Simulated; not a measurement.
# The substitutional impurity Si_Ga in GaN (F-43m) at charge 0

How does the lattice of GaN (F-43m) respond to Si_Ga at charge 0, and which states lie at the filling edge? The model is a cell of 54 host atoms with 1 Ga taken out and 1 Si put in.

Main program and level: unnamed code; plane-wave PAW DFT, r2SCAN and HSE06; relaxation and single points of a defect supercell.

**1. Set-up**

The cell holds 54 atoms: 26 Ga, 27 N and 1 Si. Its edges and angles: a = 9.542 Å, b = 9.542 Å, c = 9.542 Å, α = 60.0°, β = 60.0°, γ = 60.0°. It derives from GaN (space group F-43m). Nearest the centre at fractional (0.333, 0.667, 0.667): Si35 at 0.00 Å, N36 at 1.95 Å, N34 at 1.95 Å, N30 at 1.95 Å, N18 at 1.95 Å, Ga5 at 3.18 Å, Ga13 at 3.18 Å, Ga17 at 3.18 Å.

As a file:

```xyz
54
Lattice="0.0000 6.7473 6.7473 6.7473 0.0000 6.7473 6.7473 6.7473 0.0000" Properties=species:S:1:pos:R:3 pbc="T T T"
Ga    0.0000    0.0000    0.0000
N     1.1245    1.1245    1.1245
Ga    2.2491    2.2491    0.0000
N     3.3736    3.3736    1.1245
Ga    4.4982    4.4982    0.0000
N     5.6227    5.6227    1.1245
Ga    2.2491    0.0000    2.2491
N     3.3736    1.1245    3.3736
Ga    4.4981    2.2491    2.2491
N     5.6228    3.3736    3.3736
Ga    6.7473    4.4982    2.2491
N     7.8719    5.6227    3.3736
Ga    4.4982    0.0000    4.4982
N     5.6227    1.1245    5.6227
Ga    6.7473    2.2491    4.4982
N     7.8719    3.3736    5.6227
Ga    8.9964    4.4982    4.4982
N    10.1209    5.6227    5.6227
Ga    0.0000    2.2491    2.2491
N     1.1245    3.3736    3.3736
Ga    2.2491    4.4981    2.2491
N     3.3736    5.6228    3.3736
Ga    4.4982    6.7473    2.2491
N     5.6227    7.8719    3.3736
Ga    2.2491    2.2491    4.4981
N     3.3736    3.3736    5.6228
Ga    4.4981    4.4981    4.4981
N     5.6228    5.6228    5.6228
Ga    6.7473    6.7473    4.4981
N     7.8719    7.8719    5.6228
Ga    4.4982    2.2491    6.7473
N     5.6227    3.3736    7.8719
Ga    6.7473    4.4981    6.7473
N     7.8719    5.6228    7.8719
Si    8.9964    6.7473    6.7473
N    10.1209    7.8719    7.8719
Ga    0.0000    4.4982    4.4982
N     1.1245    5.6227    5.6227
Ga    2.2491    6.7473    4.4982
N     3.3736    7.8719    5.6227
Ga    4.4982    8.9964    4.4982
N     5.6227   10.1209    5.6227
Ga    2.2491    4.4982    6.7473
N     3.3736    5.6227    7.8719
Ga    4.4981    6.7473    6.7473
N     5.6228    7.8719    7.8719
Ga    6.7473    8.9964    6.7473
N     7.8719   10.1209    7.8719
Ga    4.4982    4.4982    8.9964
N     5.6227    5.6227   10.1209
Ga    6.7473    6.7473    8.9964
N     7.8719    7.8719   10.1209
Ga    8.9964    8.9964    8.9964
N    10.1209   10.1209   10.1209
```

Known beforehand: the electronic dielectric constant, 6.00, and the static one, 10.56, computed on the host (DFPT, PBEsol).

The cell's shortest repeat is 9.5 Å.

The run is spin-polarised, with the moment locked to 1 μB.

**2. Geometry, r2SCAN**

Random displacements of about 0.05 Å break the site symmetry at the start, so that the relaxation can reach a distorted minimum if there is one. Forces are taken on a 2×2×2 shifted mesh. The electron count is odd, so at least one spin is unpaired; this run locks the moment at 1 μB.

q0_M1.relax/input.yaml

```yaml
crystal:
  lattice:
    - [0.0, 2.24909695, 2.24909695]
    - [2.24909695, 0.0, 2.24909695]
    - [2.24909695, 2.24909695, 0.0]
  atoms:
    - { symbol: Ga, position: [0.0, 0.0, 0.0] }
    - { symbol: "N", position: [0.25, 0.25, 0.25] }
  supercell: [3, 3, 3]
  defects: [{ substitution: { at: 34, symbol: Si } }]
basis:
  ecutwfc: 500
  xc_grid: 2
hamiltonian:
  xc: r2scan
  pseudopotentials: { kind: paw, paw: { folder: soft_1 } }
kpoints:
  mp_grid: { grid: [2, 2, 2], shift: [0.5, 0.5, 0.5] }
magnetization:
  spin_polarized: true
  initial_magnetization: 1
  spin_locking: { lock_magnetization: hard }
scf:
  occupations: { method: fixed }
  max_iter: 60
output:
  forces: true
  charged_corrections:
    epsilon: 6.0
    static_epsilon: 10.56
    defect_position: [0.333333, 0.666667, 0.666667]
relax:
  f_tol: 0.02
  max_steps: 60
  random_displacement: { amplitude: 0.05, seed: 5162 }
checkpoint:
  write: "../q0_M1.relax.run"
  compress: false
  write_wavefunctions: true
  write_every: 100000
```

Launch:

```console
> dft run input.yaml --threads 32 --pin off --max-ram 84787MiB --backend cuda --events-out ev --progress --plain --runs-dir out --max-vram 78GiB
```

Numbers of over 12 decimals in the logs are rounded to 6 here.

The log of the run:

```text
[... repeated set-up lines and file paths are left out, and long positions are rounded to six places ...]
Warning: This run holds its total moment fixed (magnetization.spin_locking.lock_magnetization: hard) and mixes its density by anderson or broyden (scf.mixing.algorithm, typed or taken by auto). [...]
Engine: dft, aarch64-unknown-linux-gnu
Pseudopotentials: kind: paw
Pseudopotential: Ga, paw, valence charge 13, recommended cutoff 500 eV (meta_gga), soft_1/Ga.paw
Pseudopotential: N, paw, valence charge 5, recommended cutoff 500 eV (meta_gga), soft_1/N.paw
Pseudopotential: Si, paw, valence charge 4, recommended cutoff 500 eV (meta_gga), soft_1/Si.paw
Functional definition: r2SCAN
  parameter k0 = 0.174
  parameter k1 = 0.065
  parameter a1 = 4.9479
  exchange = r2scan_x(k0 = k0, k1 = k1, a1 = a1)
  correlation = r2scan_c
[...]
Crystal: 54 atoms, lattice volume = 614.353 Å³
Basis set: ecut = 500 eV, 15593 PW (Γ), exchange–correlation on 144×144×144 points (8 copies of the dense FFT grid, shifted against one another)
Bands: 293, of which v1, the nominal top of the filled ones, is band 239 counted from 1 (238 counted from 0)
Symmetry: 1 space group operations
k-points: 4 of 8 (time reversal used)
Non-local potential: Ga, projectors of the file, l = 0: 2, l = 1: 2, l = 2: 3, l = 3: 1
Non-local potential: N, projectors of the file, l = 0: 2, l = 1: 2, l = 2: 1
Non-local potential: Si, projectors of the file, l = 0: 2, l = 1: 2, l = 2: 1
PAW form: soft (Blöchl's): semilocal exchange-correlation on the pseudo side does not see the compensation charge
PAW frozen core: Ga, regenerated for the run's functional (the file was generated under x = pbe(κ = 0.804, μ = 0.219515), c = pbe(β = 0.066725))
PAW frozen core: N, regenerated for the run's functional (the file was generated under x = pbe(κ = 0.804, μ = 0.219515), c = pbe(β = 0.066725))
PAW frozen core: Si, regenerated for the run's functional (the file was generated under x = pbe(κ = 0.804, μ = 0.219515), c = pbe(β = 0.066725))
PAW one-centre angular grid: Ga, 590 points (default); XC on 160 Gauss nodes
PAW one-centre angular grid: N, 302 points (default); XC on 160 Gauss nodes
PAW one-centre angular grid: Si, 302 points (default); XC on 160 Gauss nodes
Initial density: superposition of atomic densities (chi_scale 0.1, normalization cell, long waves kept (reshape's long-wave potential 0.11 eV rms))
Starting moments: Σ|m| = 1 μB on 54 of 54 sites
Initial wavefunctions: pseudopotential atomic-orbital guess
[...]
Functional: x = r2scan, c = r2scan; τ floored in thin density (d = 2e-4 eV/Å³)
SCF iter   1: F=—  HF=-109622.266653 eV  |Δ(HF+E_count)|=         —  Δρ=5.91e-2 (↑5.69e-2 ↓5.91e-2)  dr2=7.09e1  dr2_τ=1.95e0  dr2_m=2.48e-2  M=1.000 μB ∫|m|=1.036 μB  Hψ=6308
preconditioner: auto → Resta (q_TF=auto, 2.616 Å⁻¹)  ε∞=4.4  [insulator: Δε(μ)=0.592 eV  Ē_g=17.829 eV  n_scr=168 (ndim 8)  ℏωp=32.7 eV  f_vac=0.000  ε∞_Penn≈4.4]
spin=Collinear: Resta preconditioning applied to the charge; magnetization (m = ρ↑ − ρ↓) channel mixes plain (no charge-response kernel on spin).
SCF iter   2: F=—  HF=-109610.391226 eV  |Δ(HF+E_count)|=    1.19e1  Δρ=3.69e-2 (↑3.69e-2 ↓3.63e-2)  dr2=2.52e1  dr2_τ=1.01e-1  dr2_m=1.05e-3  M=1.000 μB ∫|m|=1.069 μB  Hψ=4280  κ⁻¹=1.0e0(r=1)
[...]
SCF iter  12: F=-109607.970287 eV  HF=-109607.970283 eV  |Δ(HF+E_count)|=   1.57e-5  Δρ=1.53e-5 (↑1.53e-5 ↓1.45e-5)  dr2=2.42e-6  dr2_τ=1.98e-8  dr2_m=8.76e-9  M=1.000 μB ∫|m|=1.076 μB  Hψ=6060
SCF 1 converged in 12 iterations: F = -109607.970287 eV  dr2 = 2.42e-6
  greatest PAW one-centre occupation: 0.994 electrons in one spin orbital (limit 2), on the Ga atom at site 32 (counted from 0), in its partial waves of l = 2
relax step   1: F+E_penalty+E_count = -109607.97028671 eV  Δ(F+E_penalty+E_count) = +0.000e0 eV  max|allowed force component| = 2.477e0 eV/Å  Δτ_max = 0.0000 Å  (12 SCF iters, dr2 threshold 1.00e-5 eV, accepted)
[... the SCF cycles and remarks between the steps are left out from here to the last step ...]
relax step   2: F+E_penalty+E_count = -109609.53803192 eV  Δ(F+E_penalty+E_count) = -1.568e0 eV  max|allowed force component| = 1.692e0 eV/Å  Δτ_max = 0.0922 Å  (8 SCF iters, dr2 threshold 1.00e-4 eV, accepted)
relax step   3: F+E_penalty+E_count = -109610.29967511 eV  Δ(F+E_penalty+E_count) = -7.616e-1 eV  max|allowed force component| = 5.077e-1 eV/Å  Δτ_max = 0.0803 Å  (7 SCF iters, dr2 threshold 1.00e-4 eV, accepted)
relax step   4: F+E_penalty+E_count = -109610.36569674 eV  Δ(F+E_penalty+E_count) = -6.602e-2 eV  max|allowed force component| = 2.670e-2 eV/Å  Δτ_max = 0.0372 Å  (7 SCF iters, dr2 threshold 2.32e-5 eV, accepted)
relax step   5: F+E_penalty+E_count = -109610.36569717 eV  Δ(F+E_penalty+E_count) = -4.305e-7 eV  max|allowed force component| = 2.672e-2 eV/Å  Δτ_max = 0.0000 Å  (4 SCF iters, accepted)
[...]
SCF 6 converged in 7 iterations: F = -109610.365837 eV  dr2 = 4.75e-9
[...]
relax step   6: F+E_penalty+E_count = -109610.36583726 eV  Δ(F+E_penalty+E_count) = -1.401e-4 eV  max|allowed force component| = 3.439e-3 eV/Å  Δτ_max = 0.0016 Å  (7 SCF iters, accepted)
[...]
NSCF: frozen V_eff on 4 k-points
the band table was solved once a step of the walk had ended and its energy, with any forces and stress, was formed, with the checks that follow a solve (10529 applications of the Hamiltonian). They found nothing against the state; [...]
[...]
iter 1 solved again at ethr=1.14e-12 eV; its pass at ethr=3.10e-3 eV (dr2=5.43e-9 eV) is discarded
SCF iter   1: F=—  HF=-109610.365837 eV  |Δ(HF+E_count)|=         —  Δρ=5.36e-7 (↑5.36e-7 ↓4.49e-7)  dr2=4.74e-9  dr2_τ=2.18e-11  dr2_m=1.28e-10  M=1.000 μB ∫|m|=1.087 μB  Hψ=8412
[...]
SCF iter   2: F=-109610.365837 eV  HF=-109610.365837 eV  |Δ(HF+E_count)|=   2.12e-9  Δρ=3.54e-7 (↑3.44e-7 ↓3.54e-7)  dr2=2.67e-9  dr2_τ=1.13e-11  dr2_m=5.30e-12  M=1.000 μB ∫|m|=1.087 μB  Hψ=4284
SCF 7 converged in 2 iterations: F = -109610.365837 eV  dr2 = 2.67e-9
[...]
NSCF: frozen V_eff on 4 k-points
the band table was solved once a step of the walk had ended and its energy, with any forces and stress, was formed, with the checks that follow a solve (7790 applications of the Hamiltonian). They found nothing against the state; [...]
SCF converged after 2 iterations
Stability not checked: this state was not tested for a lower state beside it, because the mixer in use, unlike msr1, does not test its closes by its own steps (another_mixer; see scf.mixing.algorithm and scf.lower_state_search)
Magnetization: 1.0000 μB (239.0000 up, 238.0000 down)
Absolute magnetization: 1.0411 μB (∫|ρ↑−ρ↓|, with the PAW one-centre terms)
Spin contamination: 0.0003 ħ² per cell (⟨S²⟩ above its minimum at these occupations)
Per-site moments (μB) at R_I (Å): [(0.0017566, 0.801754), (0.016823, 0.801500), (0.00170427, 0.801797), [... 6 left out ...]
Free energy (F): -109610.365837 eV
Harris-Foulkes:  -109610.365837 eV  (|F-HF|=1.59e-9)
Internal energy: -109610.365837 eV  (E = F + TS)
E sigma→0 (E₀):  -109610.365837 eV
Fermi energy:    12.637835 (↑ 13.103197, ↓ 9.287094) eV
--- Per-component energies (eV) ---
  E_band       = -400.753506
  E_kinetic    = 6426.976362
  E_local      = -37525.914355  (includes V_loc(G=0)·N_el)
  E_nonlocal   = -1326.639713
  E_hartree    = 23682.446974
  E_xc         = -3125.837395
  E_vxc        = -3778.404971  (∫ρ·V_xc dr)
  E_paw        = -56319.143301  (= ΣΔE_a)
  E_vpaw       = -11767.689870  (= ΣTr[D̂ρ^β])
  E_aug_tail   = 0.000496  (compensation charges beyond the density's cutoff)
  E_vtau       = 206.025878  (kinetic-family band-sum trace: ∫τ·v_τ [+ j·A + Jᵃ·Aᵃ] dr)
  E_ewald      = -41404.400523
  E_core_change = -17.854382  (= ΣΔE_core)
  E_smearing   = -0.000000  (= −TS)
  E_closure    = -0.000000  (closes the sum)
  Σ components = -109610.365837   (vs F -109610.365837, Δ=0.00e0)
--- Forces (eV/Å), atoms counted from 1 ---
  atom   1  Ga    -0.00160177    -0.00005067     0.00013870
  atom   2  N     -0.00121106     0.00034231     0.00064735
  [... 2 atoms left out ...]
  atom   5  Ga    -0.00165006     0.00245231    -0.00160846
  [... 1 atom left out ...]
  [... 48 more lines of this table ...]
  max |Σ_I F_I| component: 3.01e-3 eV/Å
--- Band table (eV; the first three rows and the last of 8) ---
  k-point 0 ↑: bands = ["-7.6033", "-7.0470", "-6.7601", "-6.6256", "-6.6255", "-6.5566", "-6.5148", "-6.5147", "-6.4837", "-6.4836", [... rest cut ...]
  k-point 1 ↑: bands = ["-7.5319", "-7.0301", "-6.8693", "-6.7427", "-6.7019", "-6.5793", "-6.5064", "-6.4560", "-6.4283", "-6.4111", [... rest cut ...]
--- Relaxed structure (6 steps of the walk, 6 accepted, 0 SCFs on fresh bases) ---
  F+E_penalty+E_count = -109610.36583726 eV   max|allowed force component| = 3.439e-3 eV/Å
  atoms:
    - { symbol: Ga, position: [-0.000249, 0.000626, 0.000510] }
    - { symbol: N, position: [0.083287, 0.083625, 0.083512] }
    [... 2 atoms left out ...]
    - { symbol: Ga, position: [0.001810, 0.000927, 0.665552] }
    [... 1 atom left out ...]
  [... 48 more lines of this table ...]
```

It took 14 s on 1 × NVIDIA GB200 with 32 threads of Arm Neoverse V2, shared host; peak memory 3.5 GiB.

Relaxation path:

```csv
step,energy less that of the first step (eV),largest force component (eV/Å)
1,0.0000,2.4773
2,-1.5677,1.6922
3,-2.3294,0.5077
4,-2.3954,0.0267
5,-2.3954,0.0267
6,-2.3956,0.0034
```

The atoms that moved most (Å, from the sites as typed, ahead of the random displacement, the mean shift of all atoms taken out):

```csv
atom,dx,dy,dz,length
N30,0.093,-0.093,0.093,0.161
N34,0.093,0.093,-0.093,0.161
N18,-0.093,0.093,0.093,0.161
N36,-0.093,-0.093,-0.093,0.161
Ga53,-0.016,-0.003,-0.003,0.017
Ga31,-0.003,-0.003,-0.016,0.017
Ga23,-0.003,-0.016,-0.003,0.017
Ga25,0.016,-0.003,0.003,0.017
```

The largest force component ends at 0.0034 eV/Å, within the tolerance of 0.02 eV/Å. The energy fell by 2.40 eV, counted from the randomly displaced start.

Neighbours of Si35 at the end:

```csv
atom,distance (Å)
N34,1.786
N30,1.786
N18,1.786
N36,1.787
Ga29,3.176
Ga17,3.176
Ga33,3.176
Ga21,3.176
Ga5,3.176
Ga13,3.176
Ga47,3.177
Ga51,3.177
Ga25,3.177
Ga23,3.177
Ga31,3.177
Ga53,3.177
```

**3. Single point on the relaxed structure**

This run also reports how far each state near the gap is spread, and the spin density at the nuclei.

q0_M1.semi/input.yaml

```yaml
crystal:
  checkpoint: "../q0_M1.relax.run"
  host: checkpoint
basis:
  ecutwfc: 500
  xc_grid: 2
hamiltonian:
  xc: r2scan
  pseudopotentials: { kind: paw, paw: { folder: soft_1 } }
kpoints:
  mp_grid: { grid: [2, 2, 2], shift: [0.5, 0.5, 0.5] }
magnetization:
  spin_polarized: true
  initial_magnetization: 1
  spin_locking: { lock_magnetization: hard }
scf:
  occupations: { method: fixed }
  max_iter: 60
output:
  forces: true
  charged_corrections:
    epsilon: 6.0
    static_epsilon: 10.56
    defect_position: [0.333333, 0.666667, 0.666667]
  eigenvalues: true
  eigenstates: { localisation: true }
  efg: {}
checkpoint:
  read: "../q0_M1.relax.run"
  write: "../q0_M1.semi.run"
  compress: false
  write_wavefunctions: false
  write_every: 100000
```

The log of the run:

```text
[...]
Warning: the atoms were moved onto the symmetric positions of the space group found under crystal.symmetry.tolerance 1.0e-5 (fractional; [...]
[...]
Warning: checkpoint.read: the run can stay near the saved state's solution: 51 site(s) moved relative to the saved geometry (max |Δs| = 7.513e-6 fractional); [...]
crystal.checkpoint: the structure is that of <dir>, a `relax` run, at its step 6: its result, under r2scan at a charge of 0 e; 54 atoms read, 0 with a starting moment; crystal.structure_sha256 for this input is
[...]
device memory: the entry about to start is reckoned to put 10.4 GiB on a device that reports 182.4 GiB free (of which the cap on the GPU budget leaves the run 78.0 GiB)
GPU FFT provider: cuFFT
GPU libraries: cuBLAS 13.8.1, cuFFT 12.4.0, cuSOLVER 12.3.2
GPU matrix products: emulated (plane waves: as basis.precision tells), large ones in fixed point in workspaces of 1.00 GiB
Crystal: 54 atoms, lattice volume = 614.353 Å³
Basis set: ecut = 500 eV, 15593 PW (Γ), exchange–correlation on 144×144×144 points (8 copies of the dense FFT grid, shifted against one another)
Bands: 293, of which v1, the nominal top of the filled ones, is band 239 counted from 1 (238 counted from 0)
Symmetry: 6 space group operations
[...]
k-points: 2 of 8 (time reversal used)
[...]
Starting moments: Σ|m| = 1 μB on 54 of 54 sites; this step starts from the density that it was given
[...]
GPU buffer pool allocated for 373248 grid points (all kernels)
GPU transforms: local potential and band sums: pruned to the plane-wave sphere, on 72×72×72
[...]
SCF iter   1: F=—  HF=-109610.363942 eV  |Δ(HF+E_count)|=         —  Δρ=5.14e-7 (↑5.14e-7 ↓5.14e-7)  dr2=3.47e-9  dr2_τ=1.98e-7  dr2_m=6.48e-10  M=1.000 μB ∫|m|=1.087 μB  Hψ=6868
eigensolver tolerance schedule: the retry pair's looser diagonalisation over-reported the residual by 120947.99 of it (diagonalisation noise at an unbounded share of the residual, at the tolerance the schedule requests for it); [...]
[...]
SCF iter   2: F=—  HF=-109610.365838 eV  |Δ(HF+E_count)|=   1.90e-3  Δρ=2.86e-7 (↑2.86e-7 ↓2.84e-7)  dr2=1.61e-9  dr2_τ=2.36e-11  dr2_m=2.75e-11  M=1.000 μB ∫|m|=1.087 μB  Hψ=6858  κ⁻¹=1.0e0(r=1)
SCF iter   3: F=-109610.365838 eV  HF=-109610.365838 eV  |Δ(HF+E_count)|=  2.18e-10  Δρ=2.09e-7 (↑2.09e-7 ↓2.09e-7)  dr2=9.22e-10  dr2_τ=4.41e-12  dr2_m=4.21e-13  M=1.000 μB ∫|m|=1.087 μB  Hψ=2162
SCF 1 converged in 3 iterations: F = -109610.365838 eV  dr2 = 9.22e-10
[...]
this state was not tested for a lower state beside it, because the mixer in use, unlike msr1, does not test its closes by its own steps (another_mixer; see scf.mixing.algorithm and scf.lower_state_search)
SCF converged after 3 iterations
Magnetization: 1.0000 μB (239.0000 up, 238.0000 down)
Absolute magnetization: 1.0411 μB (∫|ρ↑−ρ↓|, with the PAW one-centre terms)
[...]
Per-site moments (μB) at R_I (Å): [(0.00175622, 0.801746), (0.016822, 0.801512), (0.00170425, 0.801805), [... 6 left out ...]
Free energy (F): -109610.365838 eV
[...]
Internal energy: -109610.365838 eV  (E = F + TS)
E sigma→0 (E₀):  -109610.365838 eV
Fermi energy:    12.637834 (↑ 13.103196, ↓ 9.287080) eV
[...]
--- Forces (eV/Å), atoms counted from 1 ---
  atom   1  Ga    -0.00166115     0.00032434     0.00032434
  atom   2  N     -0.00118730     0.00063052     0.00063052
  [... 4 atoms left out ...]
  [... 48 more lines of this table ...]
  max |Σ_I F_I| component: 2.38e-3 eV/Å
--- PAW observables at the nuclei: V_zz in 10²¹ V/m², potentials from the cell's mean, atoms counted from 1 ---
  [...]
--- Band table (eV) ---
[...]
```

Wall time 4.1 s (1 × NVIDIA GB200 with 32 threads); peak memory 1.8 GiB; 35 s of CPU time.

Reading the cycles: dr2 is the Hartree energy of the density residual (eV), the measure of convergence; HF is the Harris–Foulkes estimate of the energy, which meets the free energy F at convergence.

(Continued in part 2 of 2.)

[Logs are printed without paths, hosts, clocks, repeated set-up lines and the standing remarks that a program may print on its own settings, such as how far it seeks lower states.]

[Hosts, paths, dates, database ids (printed as entryN), source tags and the programs' standing remarks are cut or masked in the printed files.]

[A defect's name tells the site on which it was built; relaxed atoms can leave that site.]

[For some hosts the program warned that the k-mesh of the response run may be too coarse for force constants and the static dielectric constant; such warnings are not shown here.]
